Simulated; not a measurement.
# Co(0001) / 3 layers hBN / Co(0001): current against voltage

How does Co(0001) / 3 layers hBN / Co(0001) conduct as the bias rises, and where does the voltage fall?

Program: an electronic-structure code. Level of theory: plane-wave DFT, PBE+D3(BJ), PAW files, collinear spin; relaxation of a short slab with its lowest layers held, in the first sound run; inputs show where later runs differ. Results are calculated unless marked as measured.

## 1. The structure

The cell holds 14 atoms: 8 Co, 3 N and 3 B. Its edges and angles: a = 2.505 Å, b = 2.505 Å, c = 38.128 Å, α = 90.0°, β = 90.0°, γ = 120.0°. It derives from BN and Co. Vacuum lies along c.

## 2. Relaxation of a short slab

The distances at the junction aren't known in advance. A short slab of four layers a side finds them cheaply; its lowest layers are held. D3(BJ) dispersion is added in case the barrier binds weakly; it also acts between the metal's atoms, where it tends to overbind.

File input.yaml:

```yaml
crystal:
  lattice:
    - [2.5054, 0.0, 0.0]
    - [-1.2527, 2.1697400466, 0.0]
    - [0.0, 0.0, 38.1279]
  atoms:
    - { symbol: Co, position: [0.3333333333, 0.6666666667, 0.1573650791], spin: 2.0 }
    - { symbol: Co, position: [0.0, 0.0, 0.210991164], spin: 2.0 }
    - { symbol: Co, position: [0.3333333333, 0.6666666667, 0.2646172488], spin: 2.0 }
    - { symbol: Co, position: [0.0, 0.0, 0.3182433336], spin: 2.0 }
    - { symbol: "N", position: [0.0, 0.0, 0.3733211113] }
    - { symbol: B, position: [0.3333333333, 0.6666666667, 0.3733211113] }
    - { symbol: "N", position: [0.3333333333, 0.6666666667, 0.4606587302] }
    - { symbol: B, position: [0.0, 0.0, 0.4606587302] }
    - { symbol: "N", position: [0.0, 0.0, 0.5479963491] }
    - { symbol: B, position: [0.3333333333, 0.6666666667, 0.5479963491] }
    - { symbol: Co, position: [0.0, 0.0, 0.6030741268], spin: 2.0 }
    - { symbol: Co, position: [0.3333333333, 0.6666666667, 0.6567002117], spin: 2.0 }
    - { symbol: Co, position: [0.0, 0.0, 0.7103262965], spin: 2.0 }
    - { symbol: Co, position: [0.3333333333, 0.6666666667, 0.7639523813], spin: 2.0 }
magnetization:
  spin_polarized: true
kpoints:
  mp_grid: { grid: [12, 12, 1] }
hamiltonian:
  xc: pbe
  dispersion: d3bj
scf:
  occupations: { method: fermi_dirac, width: 0.1 }
relax:
  f_tol: 0.03
  max_steps: 80
  constraints: [{ sites: [0, 1] }]
output:
  write_potential: true
  write_density: true
  volumetric_format: npy
```

Launch:

```
dft run input.yaml --threads 8 --pin off --max-ram 15360MiB --backend cpu --events-out ev --progress --plain --runs-dir out
```

Numbers of over 12 decimals in the logs are rounded to 6 here.

What it wrote:

```text
Warning: crystal.symmetry: narrowed to the stabiliser of the relax constraints — unitary ops 12 → 6; lowered at sites 0, 1, 12, 13 (the operations that carried what is held of a site onto what its image site leaves free; the constrained walk keeps no symmetry that its constraints do not admit)
Engine: dft, aarch64-unknown-linux-gnu
Pseudopotentials: kind: paw
Pseudopotential: Co, paw, valence charge 17, recommended cutoff 420 eV (normal), Co.paw
Pseudopotential: N, paw, valence charge 5, recommended cutoff 420 eV (normal), N.paw
Pseudopotential: B, paw, valence charge 3, recommended cutoff 420 eV (normal), B.paw
Functional definition: PBE
  parameter kappa = 0.804
  parameter beta = 0.066725
  exchange = pbe_x(kappa = kappa, mu = beta*pi^2/3)
  correlation = pbe_c(beta = beta)
Crystal: 14 atoms, lattice volume = 207.266 Å³
Basis set: ecut = 420 eV, 4021 PW (Γ), exchange–correlation on 36×36×512 points (8 copies of the dense FFT grid, shifted against one another)
Bands: 106, of which v1, the nominal top of the filled ones, is band 80 counted from 1 (79 counted from 0)
Symmetry: 6 space group operations
k-points: 19 of 144 (time reversal used)
Non-local potential: Co, projectors of the file, l = 0: 3, l = 1: 2, l = 2: 3, l = 3: 1
Non-local potential: N, projectors of the file, l = 0: 2, l = 1: 2, l = 2: 1
Non-local potential: B, projectors of the file, l = 0: 2, l = 1: 2, l = 2: 1
PAW form: soft (Blöchl's): semilocal exchange-correlation on the pseudo side does not see the compensation charge
PAW one-centre angular grid: Co, 590 points (default); XC on 64 Gauss nodes
PAW one-centre angular grid: N, 110 points (default); XC on 64 Gauss nodes
PAW one-centre angular grid: B, 110 points (default); XC on 64 Gauss nodes
Starting moments: Σ|m| = 16 μB on 8 of 14 sites
Initial wavefunctions: pseudopotential atomic-orbital guess
Functional: x = pbe(κ = 0.804, μ = 0.219515), c = pbe(β = 0.066725)
SCF iter   1: F=—  HF=-42638.181459 eV  |F-HF|=—  |Δ(HF+E_count)|=         —  Δρ=6.32e-2 (↑4.48e-2 ↓6.32e-2)  dr2=2.27e1  dr2_m=5.85e-1  M=14.621 μB ∫|m|=15.371 μB  β_m=0.30  ethr=3.10e-3  ⟨swp⟩=7.1  Hψ=16708  notcnv=0  defer=128
Mixer restart at iter 1: flushing history
preconditioner: auto → LDOS  [metal: Δε(μ)=0.046 eV  Ē_g=9.432 eV  σ=0.100 eV  W_gap=0.11  n_scr=30 (ndim 8)  ℏωp=25.3 eV  f_vac=0.308  D(μ)=7.75/eV (n_scr^D=30)]
spin=Collinear: LDOS preconditioning applied to the charge; magnetization (m = ρ↑ − ρ↓) channel mixes plain (no charge-response kernel on spin).
SCF iter   2: F=—  HF=-42633.170867 eV  |F-HF|=—  |Δ(HF+E_count)|=    5.01e0  Δρ=2.43e-2 (↑2.42e-2 ↓2.43e-2)  dr2=3.32e0  dr2_m=3.47e-1  M=14.434 μB ∫|m|=15.390 μB  β_m=0.37  ethr=3.10e-3  ⟨swp⟩=3.0  Hψ=7314  notcnv=0  defer=348
SCF iter   3: F=—  HF=-42635.432194 eV  |F-HF|=—  |Δ(HF+E_count)|=    2.26e0  Δρ=1.29e-2 (↑1.04e-2 ↓1.29e-2)  dr2=5.38e-1  dr2_m=8.68e-2  M=14.150 μB ∫|m|=15.319 μB  β_m=0.44  ethr=2.07e-3  ⟨swp⟩=2.2  Hψ=6670  notcnv=0  defer=355
SCF iter   4: F=—  HF=-42636.729428 eV  |F-HF|=—  |Δ(HF+E_count)|=    1.30e0  Δρ=6.09e-3 (↑6.09e-3 ↓5.82e-3)  dr2=1.49e-1  dr2_m=1.76e-2  M=13.840 μB ∫|m|=15.200 μB  β_m=0.48  ethr=3.36e-4  ⟨swp⟩=2.1  Hψ=6875  notcnv=0  defer=356
SCF iter   5: F=—  HF=-42637.186846 eV  |F-HF|=—  |Δ(HF+E_count)|=         —  Δρ=7.00e-3 (↑4.24e-3 ↓7.00e-3)  dr2=5.18e-2  dr2_m=5.47e-2  M=13.452 μB ∫|m|=14.886 μB  β_m=0.48  ethr=9.33e-5  ⟨swp⟩=2.2  Hψ=6530  notcnv=0  defer=359
SCF iter   6: F=—  HF=-42637.257127 eV  |F-HF|=—  |Δ(HF+E_count)|=   7.03e-2  Δρ=4.23e-3 (↑2.81e-3 ↓4.23e-3)  dr2=1.80e-2  dr2_m=2.13e-2  M=13.388 μB ∫|m|=14.847 μB  β_m=0.74  ethr=3.24e-5  ⟨swp⟩=2.3  Hψ=6010  notcnv=0  defer=359
SCF iter   7: F=—  HF=-42637.320104 eV  |F-HF|=—  |Δ(HF+E_count)|=   6.30e-2  Δρ=1.44e-3 (↑1.06e-3 ↓1.44e-3)  dr2=1.31e-2  dr2_m=6.15e-4  M=13.250 μB ∫|m|=14.766 μB  β_m=0.61  ethr=1.12e-5  ⟨swp⟩=2.1  Hψ=7296  notcnv=0  defer=363
SCF iter   8: F=—  HF=-42637.319126 eV  |F-HF|=—  |Δ(HF+E_count)|=   9.78e-4  Δρ=3.86e-4 (↑3.86e-4 ↓3.07e-4)  dr2=1.01e-3  dr2_m=1.30e-4  M=13.241 μB ∫|m|=14.763 μB  β_m=0.67  ethr=8.17e-6  ⟨swp⟩=2.0  Hψ=5836  notcnv=0  defer=366
SCF iter   9: F=—  HF=-42637.319139 eV  |F-HF|=—  |Δ(HF+E_count)|=   1.31e-5  Δρ=1.93e-4 (↑1.93e-4 ↓1.69e-4)  dr2=3.08e-4  dr2_m=1.72e-5  M=13.237 μB ∫|m|=14.761 μB  β_m=0.59  ethr=6.31e-7  ⟨swp⟩=2.5  Hψ=6274  notcnv=0  defer=366
SCF iter  10: F=—  HF=-42637.319105 eV  |F-HF|=—  |Δ(HF+E_count)|=   3.39e-5  Δρ=6.49e-5 (↑3.44e-5 ↓6.49e-5)  dr2=1.81e-5  dr2_m=1.96e-6  M=13.235 μB ∫|m|=14.760 μB  β_m=0.63  ethr=1.93e-7  ⟨swp⟩=2.0  Hψ=5502  notcnv=0  defer=366
SCF iter  11: F=—  HF=-42637.319107 eV  |F-HF|=—  |Δ(HF+E_count)|=   1.88e-6  Δρ=4.42e-5 (↑2.46e-5 ↓4.42e-5)  dr2=4.76e-5  dr2_m=5.59e-7  M=13.235 μB ∫|m|=14.760 μB  β_m=0.60  ethr=1.13e-8  ⟨swp⟩=2.1  Hψ=6253  notcnv=0  defer=366
SCF iter  12: F=-42637.319093 eV  HF=-42637.319107 eV  |F-HF|=1.42e-5  |Δ(HF+E_count)|=   4.68e-8  Δρ=2.89e-5 (↑1.34e-5 ↓2.89e-5)  dr2=1.47e-5  dr2_m=2.70e-7  M=13.235 μB ∫|m|=14.760 μB  ethr=1.13e-8  ⟨swp⟩=10.4  Hψ=31221  notcnv=0
SCF 1 converged in 12 iterations: F = -42637.319093 eV  dr2 = 1.47e-5
  greatest PAW one-centre occupation: 1.002 electrons in one spin orbital (limit 2), on the Co atom at site 10 (counted from 0), in its partial waves of l = 1
relax step   1: F+E_penalty+E_count = -42637.31909318 eV  Δ(F+E_penalty+E_count) = +0.000e0 eV  max|allowed force component| = 1.329e0 eV/Å  Δτ_max = 0.0000 Å  (12 SCF iters, dr2 threshold 2.25e-5 eV, accepted)
Initial density: handed on by an earlier stage of this run
Starting moments: Σ|m| = 16 μB on 8 of 14 sites; this step starts from the density that it was given
Initial wavefunctions: those handed on with the density
iter 1 solved again at ethr=7.56e-4 eV; its pass at ethr=3.10e-3 eV (dr2=1.21e0 eV) is discarded
SCF iter   1: F=—  HF=-42637.585080 eV  |F-HF|=—  |Δ(HF+E_count)|=         —  Δρ=9.80e-3 (↑7.25e-3 ↓9.80e-3)  dr2=1.21e0  dr2_m=8.77e-2  M=13.176 μB ∫|m|=14.670 μB  β_m=0.30  ethr=7.56e-4  ⟨swp⟩=1.5  Hψ=15470  notcnv=0  defer=293
preconditioner: auto → LDOS  [metal: Δε(μ)=0.003 eV  Ē_g=9.121 eV  σ=0.100 eV  W_gap=0.01  n_scr=30 (ndim 8)  ℏωp=25.3 eV  f_vac=0.352  D(μ)=7.96/eV (n_scr^D=30)]
spin=Collinear: LDOS preconditioning applied to the charge; magnetization (m = ρ↑ − ρ↓) channel mixes plain (no charge-response kernel on spin).
SCF iter   2: F=—  HF=-42637.548784 eV  |F-HF|=—  |Δ(HF+E_count)|=   3.63e-2  Δρ=6.37e-3 (↑4.61e-3 ↓6.37e-3)  dr2=3.23e-1  dr2_m=3.81e-2  M=13.159 μB ∫|m|=14.659 μB  β_m=0.44  ethr=7.55e-4  ⟨swp⟩=2.0  Hψ=5005  notcnv=0  defer=355
[...]
SCF iter   2: F=—  HF=-42637.633496 eV  |F-HF|=—  |Δ(HF+E_count)|=   5.08e-3  Δρ=2.47e-3 (↑1.83e-3 ↓2.47e-3)  dr2=3.16e-2  dr2_m=5.38e-3  M=13.014 μB ∫|m|=14.476 μB  β_m=0.46  ethr=9.19e-5  ⟨swp⟩=1.9  Hψ=5637  notcnv=0  defer=344
SCF iter   3: F=—  HF=-42637.634394 eV  |F-HF|=—  |Δ(HF+E_count)|=   8.97e-4  Δρ=8.29e-4 (↑8.29e-4 ↓8.24e-4)  dr2=6.34e-3  dr2_m=7.63e-4  M=13.013 μB ∫|m|=14.476 μB  β_m=0.48  ethr=1.97e-5  ⟨swp⟩=2.0  Hψ=5473  notcnv=0  defer=345
SCF iter   4: F=—  HF=-42637.634642 eV  |F-HF|=—  |Δ(HF+E_count)|=   2.49e-4  Δρ=3.87e-4 (↑3.67e-4 ↓3.87e-4)  dr2=3.85e-4  dr2_m=1.68e-4  M=13.013 μB ∫|m|=14.477 μB  β_m=0.50  ethr=3.96e-6  ⟨swp⟩=1.9  Hψ=5325  notcnv=0  defer=346
SCF iter   5: F=—  HF=-42637.634732 eV  |F-HF|=—  |Δ(HF+E_count)|=   8.92e-5  Δρ=1.59e-4 (↑1.59e-4 ↓1.51e-4)  dr2=9.30e-5  dr2_m=3.04e-5  M=13.013 μB ∫|m|=14.476 μB  β_m=0.52  ethr=2.41e-7  ⟨swp⟩=2.9  Hψ=6908  notcnv=0  defer=345
SCF iter   6: F=—  HF=-42637.634744 eV  |F-HF|=—  |Δ(HF+E_count)|=   1.27e-5  Δρ=4.68e-5 (↑4.68e-5 ↓4.57e-5)  dr2=1.21e-5  dr2_m=1.93e-6  M=13.013 μB ∫|m|=14.476 μB  β_m=0.50  ethr=5.81e-8  ⟨swp⟩=2.1  Hψ=5610  notcnv=0  defer=345
SCF iter   7: F=—  HF=-42637.634747 eV  |F-HF|=—  |Δ(HF+E_count)|=   2.25e-6  Δρ=1.97e-5 (↑1.97e-5 ↓1.29e-5)  dr2=7.49e-6  dr2_m=2.86e-7  M=13.013 μB ∫|m|=14.476 μB  β_m=0.51  ethr=7.59e-9  ⟨swp⟩=2.2  Hψ=6365  notcnv=0  defer=345
SCF iter   8: F=—  HF=-42637.634747 eV  |F-HF|=—  |Δ(HF+E_count)|=   5.58e-7  Δρ=1.02e-5 (↑1.02e-5 ↓8.66e-6)  dr2=1.42e-6  dr2_m=8.28e-8  M=13.013 μB ∫|m|=14.476 μB  β_m=0.47  ethr=4.68e-9  ⟨swp⟩=1.8  Hψ=4391  notcnv=0  defer=345
SCF iter   9: F=—  HF=-42637.634747 eV  |F-HF|=—  |Δ(HF+E_count)|=   6.75e-8  Δρ=3.98e-6 (↑3.98e-6 ↓3.94e-6)  dr2=4.97e-8  dr2_m=2.25e-8  M=13.013 μB ∫|m|=14.476 μB  β_m=0.60  ethr=8.86e-10  ⟨swp⟩=2.0  Hψ=5625  notcnv=0  defer=345
SCF iter  10: F=-42637.634747 eV  HF=-42637.634747 eV  |F-HF|=9.90e-9  |Δ(HF+E_count)|=   5.54e-8  Δρ=2.17e-6 (↑1.39e-6 ↓2.17e-6)  dr2=2.17e-8  dr2_m=1.57e-9  M=13.013 μB ∫|m|=14.476 μB  ethr=3.11e-11  ⟨swp⟩=7.4  Hψ=27849  notcnv=0
SCF 7 converged in 10 iterations: F = -42637.634747 eV  dr2 = 2.17e-8
relax step   7: F+E_penalty+E_count = -42637.63474720 eV  Δ(F+E_penalty+E_count) = -9.045e-4 eV  max|allowed force component| = 1.597e-2 eV/Å  Δτ_max = 0.0489 Å  (10 SCF iters, accepted)
NSCF: frozen V_eff on 19 k-points
the band table was solved once a step of the walk had ended and its energy, with any forces and stress, was formed, with the checks that follow a solve (21168 applications of the Hamiltonian). They found nothing against the state; the energy, forces and stress were not computed again (output.eigenvalues in the input reference)
WARN: The output density's exchange-correlation potential varies sharply where the density is thin. Do not read a vacuum level from v_tot or v_xc, or from such a field of the output density. On a cell that repeats whose density bears no net charge and no dipole along the vacuum's axis use v_es (v_loc + v_h of the components); under efield.dipole_correction with no amplitude use v_es + v_field, which holds any externa [...]
an SCF from antiferromagnetic starting moments (-2.00, -2.00, -2.00, -2.00, 0.00, 0.00, 0.00, 0.00, 0.00, 0.00, 2.00, 2.00, 2.00, 2.00 Bohr magnetons, atom by atom) was not made, so that it is not known whether that order lies lower: the deck asks for what bars it, or types moments that do (magnetization.spin_polarized, in the input reference, names some of the keys), or the run goes by scf.lower_state_search: light, the default, which as a rule tries one only behind a close that has lost an order of both signs, or on which an open d or half-filled 4f shell of a PAW file has lost a moment that was set nearer to Hund's than to what is left; [rest of the remark cut]
SCF converged after 10 iterations
Magnetization: 13.0125 μB (86.5063 up, 73.4937 down)
Absolute magnetization: 14.4813 μB (∫|ρ↑−ρ↓|, with the PAW one-centre terms)
Spin contamination: 0.2876 ħ² per cell (⟨S²⟩ above its minimum at these occupations)
Per-site moments (μB) at R_I (Å): [(1.807407, 1.033141), (1.736580, 1.018556), (1.688503, 0.993588), (1.579101, 0.870797), (0.0061044, 0.598825), (-0.00965126, 0.598825), (0.000867922, 0.596679), (-0.00011734, 0.596679), (0.00647128, 0.598824), (-0.00967413, 0.598824), (1.586918, 0.871172), (1.699895, 0.992574), (1.726910, 0.997820), (1.779005, 0.997820)]
Free energy (F): -42637.634747 eV
Harris-Foulkes:  -42637.634747 eV  (|F-HF|=9.90e-9)
Internal energy: -42637.383197 eV  (E = F + TS)
E sigma→0 (E₀):  -42637.508972 eV
Entropy (-TS):   -0.251551 eV (-17.968 meV/atom)
Fermi energy:    8.150934 eV
--- Per-component energies (eV) ---
  E_band       = -3428.244129
  E_kinetic    = 4181.474123
  E_local      = -285043.751097  (includes V_loc(G=0)·N_el)
  E_nonlocal   = 3814.241625
  E_hartree    = 139794.017324
  E_xc         = -1547.515578
  E_vxc        = -1983.209658  (∫ρ·V_xc dr)
  E_paw        = -12746.552234  (= ΣΔE_a)
  E_vpaw       = -3985.056423  (= ΣTr[D̂ρ^β])
  E_aug_tail   = 0.000798  (compensation charges beyond the density's cutoff)
  E_ewald      = 108914.524122
  E_disp       = -3.822279  (pairwise vdW)
  E_smearing   = -0.251551  (= −TS)
  E_closure    = 0.000000  (closes the sum)
  Σ components = -42637.634747   (vs F -42637.634747, Δ=0.00e0)
--- Forces (eV/Å), atoms counted from 1 ---
  atom   1  Co     0.00000000     0.00000000     0.57224123
  atom   2  Co    -0.00000000     0.00000000    -0.56815145
  atom   3  Co    -0.00000000     0.00000000     0.00733911
  atom   4  Co     0.00000000     0.00000000    -0.01575529
  atom   5  N      0.00000000    -0.00000000     0.01329427
  atom   6  B      0.00000000     0.00000000    -0.00749537
  atom   7  N      0.00000000     0.00000000     0.00694545
  atom   8  B      0.00000000    -0.00000000    -0.00750601
  atom   9  N      0.00000000    -0.00000000    -0.01221796
  atom  10  B      0.00000000     0.00000000     0.00218194
  atom  11  Co     0.00000000     0.00000000     0.01596929
  atom  12  Co     0.00000000    -0.00000000    -0.00514061
  atom  13  Co    -0.00000000     0.00000000     0.00447460
  atom  14  Co     0.00000000     0.00000000    -0.00625367
  max |Σ_I F_I| component: 7.45e-5 eV/Å
--- Band table (eV; the first three rows and the last of 38) ---
  k-point 0 ↑: bands = [... 76 lower, 6.3165, 6.3165, 6.7194, 6.7194, 6.7365, 6.7365, 7.0778, 7.0778, ... 22 higher]
  k-point 1 ↑: bands = [... 76 lower, 6.2708, 6.2808, 6.5921, 6.6425, 6.6968, 6.7124, 6.8779, 6.8891, ... 22 higher]
  k-point 2 ↑: bands = [... 76 lower, 6.3079, 6.3187, 6.3614, 6.4111, 6.6676, 6.6742, 6.9515, 6.9578, ... 22 higher]
  k-point 18 ↓: bands = [... 76 lower, 8.9393, 8.9935, 9.1045, 9.1075, 9.1202, 9.1466, 9.2579, 9.2947, ... 22 higher]
--- Relaxed structure (7 steps of the walk, 7 accepted, 0 SCFs on fresh bases) ---
  F+E_penalty+E_count = -42637.63474720 eV   max|allowed force component| = 1.597e-2 eV/Å
  atoms:
    - { symbol: Co, position: [0.333333, 0.666667, 0.157365] }
    - { symbol: Co, position: [0, -2.7755575615628914e-17, 0.210991] }
    - { symbol: Co, position: [0.333333, 0.666667, 0.263477] }
    - { symbol: Co, position: [-8.295047486832437e-18, -2.775557561562887e-17, 0.313992] }
    - { symbol: N, position: [-7.730985017520175e-18, -2.7755575615628812e-17, 0.369358] }
    - { symbol: B, position: [0.333333, 0.666667, 0.366138] }
    - { symbol: N, position: [0.333333, 0.666667, 0.451882] }
    - { symbol: B, position: [-1.7099580004300773e-17, -2.7755575615629554e-17, 0.451894] }
    - { symbol: N, position: [-2.6552625388318152e-17, -2.775557561562867e-17, 0.534386] }
    - { symbol: B, position: [0.333333, 0.666667, 0.537606] }
    - { symbol: Co, position: [-2.594207969109609e-17, -2.775557561562871e-17, 0.589777] }
    - { symbol: Co, position: [0.333333, 0.666667, 0.640211] }
    - { symbol: Co, position: [-3.3592097753420536e-17, -2.7755575615628744e-17, 0.693108] }
    - { symbol: Co, position: [0.333333, 0.666667, 0.743958] }
```

It took 2.5 min on 8 threads of Arm Neoverse V1, shared host; peak memory 1.5 GiB.

Step by step:

```
step  energy less that of the first step (eV)  largest force component (eV/Å)
   1                                   0.0000                          1.3285
   2                                  -0.2390                          0.5062
   3                                  -0.3009                          0.1398
   4                                  -0.3050                          0.0747
   5                                  -0.3109                          0.0240
   6                                  -0.3148                          0.0401
   7                                  -0.3157                          0.0160
```

The atoms that moved most (Å):

```
atom     dx     dy      dz  length
Co14  0.000  0.000  -0.762   0.762
Co13  0.000  0.000  -0.656   0.656
Co12  0.000  0.000  -0.629   0.629
  N9  0.000  0.000  -0.519   0.519
Co11  0.000  0.000  -0.507   0.507
 B10  0.000  0.000  -0.396   0.396
  N7  0.000  0.000  -0.335   0.335
  B8  0.000  0.000  -0.334   0.334
```

Numbers from this step:

```
free energy             : -42637.6347 eV
energy at zero smearing : -42637.5090 eV
Fermi energy            : 8.151 eV
magnetization           : 13.01 μB
absolute magnetization  : 14.48 μB
```

The largest force component on a free atom ends at 0.016 eV/Å, under the tolerance of 0.03, after 7 steps.

(Continued in part 2 of 3.)

[Logs are printed without paths, hosts, clocks, repeated set-up lines and the standing remarks that a program may print on its own settings, such as how far it seeks lower states.]

[Hosts, paths, dates, database ids (printed as entryN), source tags and the programs' standing remarks are cut or masked in the printed files.]
